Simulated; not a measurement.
# BeS (honeycomb bilayer): band gap by G0W0 on PBEsol, part 2 of 2

How far does one-shot GW move the PBEsol gap of BeS (honeycomb bilayer)?

PBEsol, then G0W0 on it, plane waves, PAW. Known limits of the many-body steps: finite bands, screening cutoff and k mesh; no spin-orbit coupling in G0W0.

So far. Step 2 (The PBEsol band structure): Over mesh and path the gap is 3.510 eV, from k = (0.333, 0.333, 0.000) to k = (0.500, 0.000, 0.000). The least direct gap found is 3.687 eV, at k = (0.333, 0.333, 0.000). The program's warnings for this run: xc potential rough in thin density. Step 3 (The quasiparticle correction): Over 5 of 7 irreducible mesh points the G0W0 gap is 5.672 eV, from k = (0.333, 0.333, 0.000) to k = (0.000, -0.500, 0.000). The PBEsol gap of this run on the mesh is 3.510 eV.

## (4) Spin-orbit coupling in PBEsol

This run has two-component orbitals with spin-orbit coupling.

This step: DFT, PBEsol with spin-orbit coupling, plane waves, PAW.

File input.yaml:

```yaml
crystal:
  lattice:
    - [3.4248334337, 0.0, 0.0]
    - [-1.7124167168, 2.9659927573, 0.0]
    - [0.0, 0.0, 31.1]
  atoms:
    - { symbol: Be, position: [0.3333333333, 0.6666666667, 0.436898419] }
    - { symbol: S, position: [0.6666666667, 0.3333333333, 0.4366749205] }
    - { symbol: Be, position: [0.3333333333, 0.6666666667, 0.563101581] }
    - { symbol: S, position: [0.6666666667, 0.3333333333, 0.5633250795] }
  periodic: [true, true, false]
kpoints:
  mp_grid: { grid: [6, 6, 1] }
  band_path:
    path: [[0.0, 0.0, 0.0], [0.5, 0.0, 0.0], [0.3333333333, 0.3333333333, 0.0]]
    npoints: 1
hamiltonian:
  xc: pbesol
scf:
  occupations: { method: fixed }
  n_extra_bands: 10
magnetization:
  noncollinear: true
  spin_orbit: true
output:
  eigenvalues: true
  write_density: true
  write_potential: true
  elf: true
  volumetric_format: npy
```

Started as:

```bash
$ dft run input.yaml --threads 4 --pin off --max-ram 17510MiB --backend cpu --events-out ev --progress --plain --runs-dir out
```

Numbers of over 12 decimals in the logs are rounded to 6 here.

Log:

```text
[...]
non-collinear run that drives no moment, with spin-orbit: no starting moment large enough to seed its density (crystal.atoms[].spin), no starting occupations that ask for one, no magnetisation constraint and no magnetic field, so the semilocal B_xc is pinned to zero
Crystal: 4 atoms, lattice volume = 315.915 Å³
Basis set: ecut = 420 eV, 6127 PW (Γ)
Bands: 26, of which v1, the nominal top of the filled ones, is band 16 counted from 1 (15 counted from 0)
Symmetry: 12 space group operations + 12 with time reversal
[...]
k-points: 7 of 36 (time reversal used)
Projection manifold: j_resolved (fully-relativistic pseudo-atomic orbitals)
[...]
SCF iter   1: F=—  HF=-1954.407640 eV  |F-HF|=—  |Δ(HF+E_count)|=         —  Δρ=2.24e-2  dr2=2.00e0  dr2_m=0.00e0 (ungated)  ethr=3.10e-3  |M|=0.00e0 ∫|m|=0.00e0 μB  |m|>n=0.0e0 m-floor=0.0e0 τ_xc=0.0e0  β_m=0.30  ⟨swp⟩=9.0  Hψ=1241  notcnv=0  defer=44
[...]
SCF iter   8: F=-1953.736764 eV  HF=-1953.736764 eV  |F-HF|=8.31e-9  |Δ(HF+E_count)|=   3.13e-7  Δρ=4.27e-6  dr2=4.66e-8  dr2_m=0.00e0 (ungated)  ethr=6.25e-10  |M|=0.00e0 ∫|m|=0.00e0 μB  |m|>n=0.0e0 m-floor=0.0e0 τ_xc=0.0e0  ⟨swp⟩=35.7  Hψ=2379  notcnv=0
SCF 1 converged in 8 iterations: F = -1953.736764 eV  dr2 = 4.66e-8
[...]
SCF converged after 8 iterations
Magnetization: |M| = 0.0000 μB,  M = (+0.0000, +0.0000, +0.0000) μB
Absolute magnetization: 0.0000 μB (∫|m|)
  site 0: m = (+0.0000, +0.0000, +0.0000) μB, |m| = 0.0000 μB  (R = 0.82 Å)
  site 1: m = (+0.0000, +0.0000, +0.0000) μB, |m| = 0.0000 μB  (R = 0.82 Å)
  site 2: m = (+0.0000, +0.0000, +0.0000) μB, |m| = 0.0000 μB  (R = 0.82 Å)
  site 3: m = (+0.0000, +0.0000, +0.0000) μB, |m| = 0.0000 μB  (R = 0.82 Å)
Free energy (F): -1953.736764 eV
[...]
Internal energy: -1953.736764 eV  (E = F + TS)
E sigma→0 (E₀):  -1953.736764 eV
Fermi energy:    -6.206413 eV
[...]
--- Band table (eV; the first three rows and the last of 7) ---
  k-point 0: bands = [... 12 lower, -7.0063, -7.0063, -6.9662, -6.9662, -1.6323 (-1.6323°), -1.6323 (-1.6323°), -0.7067 (-0.7080°), -0.7067 (-0.7080°), ... 6 higher]
  k-point 1: bands = [... 12 lower, -7.4983, -7.4983, -7.4539, -7.4539, -1.1268 (-1.1268°), -1.1268 (-1.1268°), -0.4970 (-0.4971°), -0.4970 (-0.4971°), ... 6 higher]
  k-point 2: bands = [... 12 lower, -7.8261, -7.8261, -7.0798, -7.0798, -1.4735, -1.4735, -1.0664, -1.0664, ... 6 higher]
  k-point 6: bands = [... 12 lower, -6.7916, -6.7916, -6.2064, -6.2064, -2.5203, -2.5198, -1.4203, -1.4197, ... 6 higher]
  ° read free of the cell's end (the report's vacuum.weakly_bound_levels)
```

It took 11 s on 4 threads of Arm Neoverse V1, shared host; peak memory 1 GiB.

Numbers from this step:

```
gap                             : 3.510 eV
valence top at                  : K
conduction bottom at            : M
least direct gap                : 3.686 eV
cell height                     : 31.1 Å
thickness between outer atoms   : 3.939 Å
ionisation potential (top face) : 6.206 eV
electron affinity (top face)    : 2.697 eV
```

Over mesh and listed points the gap is 3.510 eV, from k = (0.333, 0.333, 0.000) to k = (0.500, 0.000, 0.000). The least direct gap found is 3.686 eV, at k = (0.333, 0.333, 0.000). PBEsol+SOC against PBEsol: 3.510 − 3.510 = +0.000 eV, with the same mesh, set of files (read in its fully relativistic form for the spin-orbit run) and cutoff, and both edges at the same k points. The spin-orbit run sees mesh and listed points alone, so its gap is an upper bound: the coupling can move an edge off these points, the more so as this crystal has no centre of inversion, and the change over the zone, its sign included where it is small, is not known. The program's warnings for this run: xc potential rough in thin density.

## (5) Side by side

Each gap is the least one over the points named; times are wall times on shared hosts, not benchmarks. A G0W0 time includes the run's own self-consistent start. Runs with listed points see these and the mesh alone, so an edge that moves elsewhere is missed. Rows marked * are further runs, not shown as steps, whose inputs differ from the G0W0 step on the same start in the columns given; solver thresholds can differ too. Symmetry makes (0.500, 0.000, 0.000) and (0.000, -0.500, 0.000) one point.

```csv
level,mesh,"files, cutoff","bands summed, screening",points,gap (eV),valence top,conduction bottom,least direct gap (eV),time
PBEsol,6×6×1,"soft_2 PAW, 420 eV",-,mesh and path,3.510,"(0.333, 0.333, 0.000)","(0.500, 0.000, 0.000)",3.687,3 s
PBEsol+SOC,6×6×1,"soft_2 PAW, 420 eV",-,mesh and listed points,3.510,"(0.333, 0.333, 0.000)","(0.500, 0.000, 0.000)",3.686,11 s
G0W0@PBEsol*,6×6×1,"soft_2 PAW, 420 eV","196, 41 eV",5 of 7 irreducible mesh points,5.546,"(0.333, 0.333, 0.000)","(0.000, -0.500, 0.000)",5.768,39 s
G0W0@PBEsol,6×6×1,"soft_2 PAW, 420 eV","473, 75 eV",5 of 7 irreducible mesh points,5.672,"(0.333, 0.333, 0.000)","(0.000, -0.500, 0.000)",5.888,3.8 min
```

## (6) Summary of results

```yaml
pbesol_gap_over_mesh_and_path: 3.510 eV, from k = (0.333, 0.333, 0.000) to k = (0.500, 0.000, 0.000)
g0w0_pbesol_gap_over_5_of_7_irreducible_mesh_points: 5.672 eV, from k = (0.333, 0.333, 0.000) to k = (0.000, -0.500, 0.000)
pbesol_soc_gap_over_mesh_and_listed_points: 3.510 eV
gw_settings: 6×6×1 mesh, 465 empty bands, screening to 75 eV
known_limits: finite bands, screening cutoff and k mesh; no spin-orbit coupling in G0W0
```

**Reading.** Over 5 of 7 irreducible mesh points the G0W0 gap is 5.672 eV, from k = (0.333, 0.333, 0.000) to k = (0.000, -0.500, 0.000). The PBEsol gap of this run on the mesh is 3.510 eV. The two states that bound the G0W0 gap lie that far apart at the start, so the correction of the gap is 5.672 − 3.510 = +2.162 eV. The valence state moves by −7.439 − (−6.207) = −1.232 eV and the conduction state by −1.767 − (−2.697) = +0.930 eV, on the run's own scale; with 196 bands the edge states move by −0.974 and +1.062 eV, so the split between the edges depends on the bands and cutoff. Both edges that PBEsol shows over mesh and path lie at k points where levels were corrected. Levels at other points were not corrected, so a lower G0W0 gap elsewhere in the zone is not ruled out. From 196 bands and 41 eV to 473 bands and 75 eV the gap moves by 5.672 − 5.546 = +0.126 eV; bands and screening cutoff rise together, so their parts are not told apart. Two runs can't test a law of convergence, so the limit is not known. PBEsol+SOC against PBEsol: 3.510 − 3.510 = +0.000 eV, with the same mesh, set of files (read in its fully relativistic form for the spin-orbit run) and cutoff, and both edges at the same k points. The spin-orbit run sees mesh and listed points alone, so its gap is an upper bound: the coupling can move an edge off these points, the more so as this crystal has no centre of inversion, and the change over the zone, its sign included where it is small, is not known. What spin-orbit coupling does to the G0W0 levels was not computed, so no sum with the G0W0 gap is formed. For the G0W0 step: the program's warnings for this run: eigensolver not converged. The G0W0 runs are scalar-relativistic. No pair of G0W0 runs that differ in the mesh alone is shown (6×6×1 is a supercell whose nearest images lie 21 Å apart), so the error from the mesh is not known here. G0W0 is shown with one set of atomic data (soft_2 PAW), so the error from the files is not known here.

[Paths, hosts, dates, memory and timing lines, banners, echoed tables and standing remarks are left out of the program output.]

[Logs are printed without paths, hosts, clocks, repeated set-up lines and the standing remarks that a program may print on its own settings, such as how far it seeks lower states.]

[Runs of the session that timed out or met a known fault of the program may be left out.]

[Cells called generated may have been cut or substituted from an entry of the Crystallography Open Database or the Materials Project.]

[Hosts, paths, dates, database ids (printed as entryN), source tags and the programs' standing remarks are cut or masked in the printed files.]
